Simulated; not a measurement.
# Quasiparticle gap of SiC (honeycomb monolayer)

Aim: the quasiparticle gap of SiC (honeycomb monolayer), starting from PBE.

Method: PBE, then G0W0 on it, plane waves, PAW.

**1. Set-up**

The cell holds 2 atoms: 1 Si and 1 C. Cell: a = 3.097 Å, b = 3.097 Å, c = 23.200 Å, α = 90.0°, β = 90.0°, γ = 120.0°. Vacuum lies along c.

The structure was relaxed with PBE. The runs that relaxed it are not among those shown. The default PAW set here is soft_2. Its files were made with PBE. The Coulomb interaction is cut off across the vacuum.

**2. Bands along the symmetry lines**

The cheap functional maps the bands first; the places of the edges decide which points the dearer methods must see.

This step: DFT, PBE, plane waves, PAW.

The input, input.yaml:

```yaml
crystal:
  lattice:
    - [3.0965798456, 0.0, 0.0]
    - [-1.5482899228, 2.6817168112, 0.0]
    - [0.0, 0.0, 23.2]
  atoms:
    - { symbol: Si, position: [0.3333333333, 0.6666666667, 0.4999996192] }
    - { symbol: C, position: [0.6666666667, 0.3333333333, 0.5000003808] }
  periodic: [true, true, false]
kpoints:
  mp_grid: { grid: [9, 9, 1] }
  band_path:
    path:
      - [0, 0, 0]
      - [0.5, 0, 0]
      - [0.3333333333333, 0.3333333333333, 0]
      - [0, 0, 0]
    npoints: 10
hamiltonian:
  xc: pbe
scf:
  occupations: { method: fermi_dirac, width: 0.02 }
  n_extra_bands: 4
output:
  eigenvalues: true
  write_density: true
  write_potential: true
  elf: true
  volumetric_format: npy
```

Command:

```sh
$ dft run input.yaml --threads 3 --pin off --max-ram 64512MiB --backend cuda --events-out ev --progress --plain --runs-dir out --devices 1 --max-vram 24GiB  # rebuilt from the run's record
```

Numbers of over 12 decimals in the logs are rounded to 6 here.

The log of the run:

```text
Warning: the atoms were moved onto the symmetric positions of the space group found under crystal.symmetry.tolerance 1.0e-5 (fractional; no operation is sought that the atoms, as they stand in a round, miss by more than twice it, and no atom is moved by as much as it), and the run uses the moved positions. Before a round's move an operation carried an atom to 1.77e-5 Å from where it should land, the largest such dist [...]
scf.n_extra_bands = 4 over 4 filled bands (N_el = 8.0): the run solves 8 bands
GPUs: using 1 of 1 available (devices: 1).
Engine: dft, x86_64-unknown-linux-gnu
Pseudopotentials: kind: paw
Pseudopotential: Si, paw, valence charge 4, recommended cutoff 420 eV (normal), Si.paw
Pseudopotential: C, paw, valence charge 4, recommended cutoff 420 eV (normal), C.paw
Functional definition: PBE
  parameter kappa = 0.804
  parameter beta = 0.066725
  exchange = pbe_x(kappa = kappa, mu = beta*pi^2/3)
  correlation = pbe_c(beta = beta)
device memory: the entry about to start is reckoned to put 1.9 GiB on a device that reports 66.2 GiB free (of which the cap on the GPU budget leaves the run 24.0 GiB)
GPU FFT provider: cuFFT
GPU libraries: cuBLAS 13.8.2, cuFFT 12.4.0, cuSOLVER 12.3.4
Crystal: 2 atoms, lattice volume = 192.656 Å³
Basis set: ecut = 420 eV, 3737 PW (Γ)
Bands: 8, of which v1, the nominal top of the filled ones, is band 4 counted from 1 (3 counted from 0)
Symmetry: 12 space group operations
Space group: P-6m2 (ITA 187), of the structure as read, at distance tolerance 5.8e-5 Å
k-points: 12 of 81 (time reversal used)
Non-local potential: Si, projectors of the file, l = 0: 2, l = 1: 2, l = 2: 2
Non-local potential: C, projectors of the file, l = 0: 2, l = 1: 2, l = 2: 1
PAW form: soft (Blöchl's): semilocal exchange-correlation on the pseudo side does not see the compensation charge
PAW one-centre angular grid: Si, 110 points (default); XC on 64 Gauss nodes
PAW one-centre angular grid: C, 110 points (default); XC on 64 Gauss nodes
Initial density: superposition of atomic densities (neutral atoms: chi_scale 0, normalization atom), corrected by the library's trained network
Initial wavefunctions: pseudopotential atomic-orbital guess
GPU buffer pool allocated for 92160 grid points (all kernels)
GPU transforms: local potential and band sums: pruned to the plane-wave sphere, on 24×24×160
Functional: x = pbe(κ = 0.804, μ = 0.219515), c = pbe(β = 0.066725)
SCF iter   1: F=—  HF=-886.151596 eV  |F-HF|=—  |Δ(HF+E_count)|=         —  Δρ=1.12e-3  dr2=2.45e-3  ethr=1.77e-3  ⟨swp⟩=10.4  Hψ=1206  notcnv=0
preconditioner: auto → none  [insulator: Δε(μ)=2.550 eV  Ē_g=11.377 eV  σ=0.020 eV  W_gap=1.00  n_scr=10 (ndim 8)  ℏωp=7.6 eV  f_vac=0.786  D(μ)=0.00/eV (n_scr^D=0)  ε∞_Penn≈1.4]
SCF iter   2: F=—  HF=-886.152609 eV  |F-HF|=—  |Δ(HF+E_count)|=   1.01e-3  Δρ=5.22e-4  dr2=5.92e-4  ethr=3.06e-5  ⟨swp⟩=4.2  Hψ=359  notcnv=0
SCF iter   3: F=—  HF=-886.153095 eV  |F-HF|=—  |Δ(HF+E_count)|=   4.86e-4  Δρ=3.86e-4  dr2=3.29e-4  ethr=7.39e-6  ⟨swp⟩=3.2  Hψ=217  notcnv=0
SCF iter   4: F=—  HF=-886.153065 eV  |F-HF|=—  |Δ(HF+E_count)|=   2.93e-5  Δρ=7.81e-5  dr2=8.93e-6  ethr=4.12e-6  ⟨swp⟩=3.6  Hψ=213  notcnv=0
SCF iter   5: F=—  HF=-886.153089 eV  |F-HF|=—  |Δ(HF+E_count)|=   2.34e-5  Δρ=1.79e-5  dr2=5.22e-7  ethr=1.12e-7  ⟨swp⟩=3.1  Hψ=213  notcnv=0
SCF iter   6: F=-886.153090 eV  HF=-886.153090 eV  |F-HF|=3.77e-9  |Δ(HF+E_count)|=   1.36e-6  Δρ=3.06e-6  dr2=2.12e-8  ethr=1.25e-9  ⟨swp⟩=9.5  Hψ=581  notcnv=0
SCF 1 converged in 6 iterations: F = -886.153090 eV  dr2 = 2.12e-8
  greatest PAW one-centre occupation: 0.652 electrons in one spin orbital (limit 2), on the C atom at site 1 (counted from 0), in its partial waves of l = 0
device memory: the entry about to start is reckoned to put 0.8 GiB on a device that reports 65.1 GiB free (of which the cap on the GPU budget leaves the run 24.0 GiB)
NSCF: frozen V_eff on 31 k-points, pencils in batches of 32, up to order 40
WARN: The output density's exchange-correlation potential varies sharply where the density is thin. Do not read a vacuum level from v_tot or v_xc, or from such a field of the output density. On a cell that repeats whose density bears no net charge and no dipole along the vacuum's axis use v_es (v_loc + v_h of the components); under efield.dipole_correction with no amplitude use v_es + v_field, which holds any externa [...]
SCF converged after 6 iterations
Free energy (F): -886.153090 eV
Harris-Foulkes:  -886.153090 eV  (|F-HF|=3.77e-9)
Internal energy: -886.153090 eV  (E = F + TS)
E sigma→0 (E₀):  -886.153090 eV
Fermi energy:    -3.755550 eV
--- Per-component energies (eV) ---
  E_band       = -85.101998
  E_kinetic    = 131.427323
  E_local      = -3743.793777  (includes V_loc(G=0)·N_el)
  E_nonlocal   = 52.682434
  E_hartree    = 1795.050807
  E_xc         = -103.406448
  E_vxc        = -106.393882  (∫ρ·V_xc dr)
  E_paw        = -612.032325  (= ΣΔE_a)
  E_vpaw       = -9.123425  (= ΣTr[D̂ρ^β])
  E_aug_tail   = 0.000014  (compensation charges beyond the density's cutoff)
  E_ewald      = 1593.918881
  E_smearing   = -0.000000  (= −TS)
  E_closure    = -0.000000  (closes the sum)
  Σ components = -886.153090   (vs F -886.153090, Δ=0.00e0)
--- Band table (eV; the first three rows and the last of 12) ---
  k-point 0: bands = ["-18.7160", "-8.7910", "-6.3637", "-6.3637", "-1.9670 (-1.9670°)", "-0.3157 (-0.3272°)", "0.2540", "0.8108"]
  k-point 1: bands = ["-18.5135", "-8.5787", "-7.2129", "-6.5959", "-1.6481 (-1.6481°)", "-0.0859 (-0.0956°)", "0.5250", "1.0393"]
  k-point 2: bands = ["-17.9191", "-9.0393", "-7.9556", "-7.1018", "-1.0160", "0.4359 (0.4336°)", "0.6945", "1.4551"]
  k-point 11: bands = ["-15.1768", "-12.2980", "-10.6829", "-5.0305", "-2.4718", "1.8836", "2.1920", "3.7739"]
  ° read free of the cell's end (the report's vacuum.weakly_bound_levels)
```

Elapsed: 3.4 s, on 1 × NVIDIA H100 80GB HBM3 (shared by 3 runs) with 3 threads of AMD EPYC 7R13 (Zen 3), shared host; peak memory 0.95 GiB; 3.8 s of CPU time.

The column dr2 measures how far the density is from self-consistency, as an energy; F and HF (Harris–Foulkes) agree once it is small.

Numbers from this step:

| Item | Value |
| --- | --- |
| filled bands | 4 |
| gap | 2.544 eV |
| valence top at | K |
| conduction bottom at | M |
| least direct gap | 2.559 eV |
| cell height | 23.20 Å |
| thickness between outer atoms | 0 Å |
| ionisation potential (top face) | 5.030 eV |
| electron affinity (top face) | 2.486 eV |

The gap is indirect, with the least direct gap 0.014 eV higher.

The electronic bands at the labelled points (eV, zero at the top of the highest nominally filled band; v1 is the highest filled band, c1 the lowest empty one):

| point | v4 | v3 | v2 | v1 | c1 | c2 | c3 | c4 |
| --- | --- | --- | --- | --- | --- | --- | --- | --- |
| Γ | -13.69 | -3.76 | -1.33 | -1.33 | 3.06 | 4.71 | 5.28 | 5.84 |
| halfway | -12.68 | -4.51 | -2.71 | -2.20 | 4.14 | 5.44 | 5.68 | 6.49 |
| M | -10.74 | -7.88 | -2.86 | -0.70 | 2.54 | 3.84 | 8.01 | 9.13 |
| halfway | -10.51 | -7.62 | -4.27 | -0.43 | 2.63 | 5.59 | 8.17 | 8.25 |
| K | -10.15 | -7.27 | -5.65 | 0.00 | 2.56 | 6.91 | 7.22 | 8.80 |
| halfway | -12.36 | -4.86 | -3.05 | -2.37 | 4.76 | 5.23 | 6.47 | 6.72 |
| Γ | -13.69 | -3.76 | -1.33 | -1.33 | 3.06 | 4.71 | 5.28 | 5.84 |

The electronic bands as a text plot (rows in eV, shown from -8.0 to 5.8 only):

```
    5.6 |+++++++++++++             +              ++  +++  ++++++
    5.0 |+++++++    ++            +                 ++   ++++++++
    4.4 |         ++++++       +++                ++  +++
    3.8 |     ++++    +++++++++                +++       ++
    3.2 |+++++          ++                   ++            ++++++
    2.7 |                 +++++++++++++++++++
    2.1 |
    1.5 |
    0.9 |
    0.4 |
   -0.2 |                          **********
   -0.8 |                 *********          **
   -1.4 |*****          **                     ***         ******
   -1.9 |   ********  **                          **     ****
   -2.5 |     **  ********                          *****
   -3.1 |     ****        ******                    *******
   -3.7 |*****  **              ***               **       ******
   -4.3 |         **               *           ***    ***
   -4.8 |                           **       **     **
   -5.4 |           **                *******     **
   -6.0 |
   -6.6 |             **                       ***
   -7.1 |               **           **********
   -7.7 |                 ***********
         Γ                   M           K                      Γ
```

ELF in the ca plane at fractional y = 0.333, with atoms of C within 0.2 Å of it. It is the smooth field of the valence electrons, not physical close to the nuclei.

Ten even steps from '0' (0.00) to '9' (0.84), each cell a mean:
```
00000000000000000247899997420000000000000000
00000000000000001357875797531000000000000000
00000000000000001357851488631000000000000000
00000000000000001357986897531000000000000000
00000000000000000146899997420000000000000000
00000000000000000124677764210000000000000000
00000000000000000013443443100000000000000000
00000000000000000124688875210000000000000000
```
Columns run along c (16.0 Å, from fractional 0.16 to 0.84 of the cell), rows up along a (3.1 Å). Atoms in or near the plane, at fractional coordinates: C at (0.50, 0.67).

Valence density in the ca plane at fractional y = 0.333, with atoms of C within 0.2 Å of it. It is the smooth field of the valence electrons, not physical close to the nuclei.

Values in e/Å³, 5 rows by 16 columns, each cell a mean:
```
0.0 0.0 0.0 0.0 0.0 0.0 0.0 0.5 0.9 0.1 0.0 0.0 0.0 0.0 0.0 0.0
0.0 0.0 0.0 0.0 0.0 0.0 0.0 0.8 1.4 0.2 0.0 0.0 0.0 0.0 0.0 0.0
0.0 0.0 0.0 0.0 0.0 0.0 0.0 0.6 1.0 0.1 0.0 0.0 0.0 0.0 0.0 0.0
0.0 0.0 0.0 0.0 0.0 0.0 0.0 0.2 0.4 0.1 0.0 0.0 0.0 0.0 0.0 0.0
0.0 0.0 0.0 0.0 0.0 0.0 0.0 0.2 0.3 0.1 0.0 0.0 0.0 0.0 0.0 0.0
```
Columns run along c (16.0 Å, from fractional 0.16 to 0.84 of the cell), rows up along a (3.1 Å). Atoms in or near the plane, at fractional coordinates: C at (0.50, 0.67).

**3. G0W0 on the 9×9×1 mesh**

Now the one-shot GW correction: screening in the RPA, then the self-energy of the levels asked for.

This step: G0W0 on PBE, plane waves, PAW.

input.yaml, the sections that differ from step 2:

```yaml
kpoints:
  mp_grid: { grid: [9, 9, 1] }
scf:
  occupations: { method: fixed }
  convergence: { dr2_threshold: 1.0e-10 }
gw:
  n_empty_bands: 504
  ecut_chi: 110.0
  qp_bands: [v2, c2]
  qp_kpoints: band_edges
  screening: { model: contour_deformation }
# crystal, hamiltonian: as in step 2
# output: removed
```

The log of the run:

```text
[...]
GPUs: using 1 of 1 available (devices: 1).
[...]
GPU FFT provider: cuFFT
GPU libraries: cuBLAS 13.8.2, cuFFT 12.4.0, cuSOLVER 12.3.4
Crystal: 2 atoms, lattice volume = 192.656 Å³
Basis set: ecut = 420 eV, 3737 PW (Γ)
Bands: 8, of which v1, the nominal top of the filled ones, is band 4 counted from 1 (3 counted from 0)
[... 1 set-up line as in the run before ...]
[...]
k-points: 12 of 81 (time reversal used)
[...]
GPU buffer pool allocated for 92160 grid points (all kernels)
[...]
SCF iter   1: F=—  HF=-886.151530 eV  |F-HF|=—  |Δ(HF+E_count)|=         —  Δρ=1.04e-3  dr2=2.38e-3  ethr=1.77e-3  ⟨swp⟩=6.8  Hψ=840  notcnv=0  defer=23
[...]
SCF iter   8: F=-886.153090 eV  HF=-886.153090 eV  |F-HF|=3.30e-12  |Δ(HF+E_count)|=  9.18e-10  Δρ=3.13e-8  dr2=2.20e-12  ethr=1.25e-12  ⟨swp⟩=11.8  Hψ=735  notcnv=0
SCF 1 converged in 8 iterations: F = -886.153090 eV  dr2 = 2.20e-12
[...]
NSCF: frozen V_eff on 12 k-points
the band table was solved once the SCF had ended and its energy, with any forces and stress, was formed, with the checks that follow a solve (1323 applications of the Hamiltonian). They found nothing against the state; the energy, forces and stress were not computed again (output.eigenvalues in the input reference)
[...]
G₀W₀ screening: q 1/12
[... further progress lines ...]
[...]
SCF converged after 8 iterations
Free energy (F): -886.153090 eV
[...]
Internal energy: -886.153090 eV  (E = F + TS)
E sigma→0 (E₀):  -886.153090 eV
Fermi energy:    -5.030401 eV
[...]
--- Band table (eV; the first three rows and the last of 12) ---
[...]
° read free of the cell's end (the report's vacuum.weakly_bound_levels)
--- G₀W₀: contour deformation, 6 samples at zero and on the imaginary axis and 3 off it, 81 q-points, 504 empty bands' worth ---
  eigenvalues of the whole cell's RPA ε∞ on this k-mesh (on a slab, of 1 + 4πα/V) = 1.1080, 2.0966, 2.0966; static W/v taken at q = 0 is 0.677027
  gw.qp_kpoints: band_edges: 9 of 12 stored k-points solved, in 1 pass; an edge of the gap read off the rows below is read off those points alone
    valence top: of the k-points left out ik 7 came nearest to being solved in a further pass, in band 4 (counted from 1, as in the quasiparticle table): it holds the edge there only if its correction is more favourable than any solved in that band by at least 1.265 eV; those differ by 0.138 eV
    conduction bottom: of the k-points left out ik 7 came nearest to being solved in a further pass, in band 5 (counted from 1, as in the quasiparticle table): it holds the edge there only if its correction is more favourable than any solved in that band by at least 0.845 eV; those differ by 0.349 eV
    ik  band        ε_KS         Σx   Σc(E_QP)       V_xc       Z   E_QP_lin       E_QP  E_QP is
     0     3     -6.3635   -19.2947     2.2403   -16.1317  0.7383    -7.3103    -7.2863  root
     0     4     -6.3635   -19.2947     2.2403   -16.1317  0.7383    -7.3103    -7.2863  root
     0     5     -1.9670    -3.5494    -2.7944    -6.8555  0.8022    -1.4488    -1.4553  root
     0     6     -0.3170    -0.7462    -1.2496    -2.1691  0.8873    -0.1432    -0.1438  root
     1     3     -7.2127   -19.3185     2.4867   -15.8821  0.7253    -8.1935    -8.1624  root
     1     4     -6.5957   -19.2686     2.3038   -16.0267  0.7359    -7.5596    -7.5338  root
     1     5     -1.6481    -3.3569    -2.7690    -6.6297  0.8017    -1.1378    -1.1443  root
     1     6     -0.0870    -0.8757    -1.3357    -2.4092  0.8805     0.1115     0.1108  root
     2     3     -7.9555   -15.1107     2.6508   -11.4902  0.6669    -8.9753    -8.9252  root
     2     4     -7.1016   -19.2710     2.4611   -15.8410  0.7306    -8.1004    -8.0706  root
     2     5     -1.0160    -3.9596    -3.1338    -7.6813  0.7856    -0.4181    -0.4281  root
     2     6      0.4354    -2.5887    -2.3386    -5.3575  0.8103     0.8728     0.8656  root
     3     3     -7.5797   -19.3223     2.6214   -15.7058  0.7261    -8.6087    -8.5748  root
     3     4     -6.9838   -14.8798     2.0683   -11.8427  0.7020    -8.0061    -7.9525  root
     3     5     -0.8816    -6.6838    -4.0055   -11.5419  0.7595    -0.0070    -0.0290  root
     3     6     -0.6260    -6.5172    -4.0072   -11.2422  0.7227     0.1202     0.0918  root
     4     3     -7.8532   -19.3661     2.7154   -15.6418  0.7230    -8.8974    -8.8621  root
     4     4     -5.9437   -14.9871     1.5310   -12.5276  0.7249    -6.9013    -6.8722  root
     4     5     -2.1955    -6.4699    -3.4054   -10.5283  0.7571    -1.5306    -1.5425  root
     4     6     -1.1490    -7.3122    -4.0691   -12.2859  0.7609    -0.2212    -0.2445  root
     6     3     -7.9144   -19.0299     2.6749   -15.3636  0.7186    -8.9449    -8.9058  root
     6     4     -7.3566   -14.9489     2.2870   -11.6848  0.6897    -8.3861    -8.3336  root
     6     5     -0.3654    -4.3832    -3.4316    -8.4543  0.7688     0.2882     0.2740  root
     6     6      0.0906    -6.1195    -4.1240   -10.9476  0.7063     0.8185     0.7947  root
     8     3     -8.6233   -19.0999     2.9259   -15.1672  0.7082    -9.6757    -9.6300  root
     8     4     -5.6033   -15.1407     1.3995   -12.8391  0.7293    -6.5305    -6.5055  root
     8     5     -2.4379    -6.3963    -3.3617   -10.3941  0.7602    -1.7911    -1.8017  root
     8     6     -0.2899    -7.3687    -4.2683   -12.5469  0.7447     0.6491     0.6199  root
    10     3     -9.8874   -18.8177     3.4097   -14.4313  0.6735   -10.9167   -10.8641  root
    10     4     -5.4738   -15.0103     1.2874   -12.8383  0.7313    -6.3823    -6.3584  root
    10     5     -2.1732    -6.7903    -3.4910   -10.9411  0.7506    -1.5009    -1.5135  root
    10     6      1.3609    -6.3477    -4.7442   -11.8714  0.6813     2.1607     2.1403  root
    11     3    -10.6828   -18.5858     3.7348   -13.8838  0.6583   -11.6982   -11.6501  root
    11     4     -5.0304   -15.3490     1.1509   -13.3595  0.7354    -5.8878    -5.8690  root
    11     5     -2.4717    -6.6302    -3.4738   -10.7401  0.7540    -1.8248    -1.8357  root
    11     6      1.8836    -3.1345    -3.7288    -7.4327  0.8111     2.4444     2.4530  root
```

Elapsed: 23 s, on 1 × NVIDIA H100 80GB HBM3 (shared by 3 runs) with 3 threads; peak memory 2.1 GiB; 28 s of CPU time.

This step gave:

```
bands summed                                 : 508
plane waves in the screening matrix          : 525
q-points in the mesh                         : 81
G0W0 gap on the mesh                         : 4.033 eV
k of the valence top                         : 0.3333, 0.3333, 0
k of the conduction bottom                   : 0.3333, 0.3333, 0
starting gap on the mesh                     : 2.559 eV
Z at the valence top                         : 0.7354
Z at the conduction bottom                   : 0.7540
least direct G0W0 gap on the computed points : 4.033 eV
```

The gap on the mesh goes from 2.56 eV to 4.03 eV, a correction of +1.47 eV. Between the two edge states, bare exchange in place of the xc potential would open the gap by 6.10 eV, and correlation takes back 4.62 eV.

Limits: finite bands, cutoff and mesh; coarse mesh for a sheet. v1 is the top filled band, c1 the lowest empty one. The levels before and after the correction (eV, zero at the valence-band top of each column):

|  | conduction bottom | valence top |
| --- | --- | --- |
| Kohn-Sham | 2.56 | 0.00 |
| G0W0 | 4.03 | 0.00 |

|  | level | occupation | energy (eV) |
| --- | --- | --- | --- |
| Kohn-Sham | (0.333 0.333 0) v2 | 2 | -5.652 |
| Kohn-Sham | (0.333 0.333 0) v1 | 2 | 0.000 |
| Kohn-Sham | (0.333 0.333 0) c1 | 0 | 2.559 |
| Kohn-Sham | (0.333 0.333 0) c2 | 0 | 6.914 |
| G0W0 | (0.333 0.333 0) v2 | 2 | -5.781 |
| G0W0 | (0.333 0.333 0) v1 | 2 | 0.000 |
| G0W0 | (0.333 0.333 0) c1 | 0 | 4.033 |
| G0W0 | (0.333 0.333 0) c2 | 0 | 8.322 |

The parts of the quasiparticle energy at the two band edges (eV; QP = start + Σx + Σc − Vxc):

| run | edge | start | Σx | Σc | Vxc | Z | QP |
| --- | --- | --- | --- | --- | --- | --- | --- |
| G0W0 | valence top | -5.03 | -15.35 | 1.15 | -13.36 | 0.74 | -5.87 |
| G0W0 | conduction bottom | -2.47 | -6.63 | -3.47 | -10.74 | 0.75 | -1.84 |

The mesh misses an edge: the PBE gap is 2.56 eV on it and 2.54 eV over path and its own mesh together. Taking the shift of +1.47 eV as rigid gives 4.02 eV for the zone.

**4. Results**

```
PBE gap                              : 2.54 eV, indirect (only 14 meV under the direct gap)
G0W0 gap on the mesh                 : 4.03 eV, from k = (0.333, 0.333, 0.000) to k = (0.333, 0.333, 0.000)
G0W0 gap over the zone (rigid shift) : 4.02 eV
GW settings                          : 9×9×1 mesh, 504 empty bands, screening to 110 eV
known limits                         : not at the basis limit; coarse mesh for a sheet
```

G0W0 changes the gap by +1.47 eV, from 2.56 eV to 4.03 eV on the mesh: the valence edge shifts by −0.84 eV and the conduction edge by +0.64 eV on the run's own scale; in a sheet such absolute shifts are far from their band limit. Z is 0.74 and 0.75 at the edges, as usual for well-defined quasiparticles. The GW step took 23 s, about 6.8 times the 3.4 s of the PBE step. The run is at finite bands, cutoff and mesh; with a second rung (508 bands and 110 eV gave 4.03 eV, 931 bands and 165 eV 4.11 eV), a line in one over the bands estimates the limit at 4.19 eV on this mesh. The mesh in the plane is coarse for a sheet; gap and any exciton binding can still move on denser ones.

[Paths, hosts, dates, memory and timing lines, banners, echoed tables and standing remarks are left out of the program output.]

[Logs are printed without paths, hosts, clocks, repeated set-up lines and the standing remarks that a program may print on its own settings, such as how far it seeks lower states.]

[Runs of the session that timed out or met a known fault of the program may be left out.]

[Cells called generated may have been cut or substituted from an entry of the Crystallography Open Database or the Materials Project.]

[Hosts, paths, dates, database ids (printed as entryN), source tags and the programs' standing remarks are cut or masked in the printed files.]
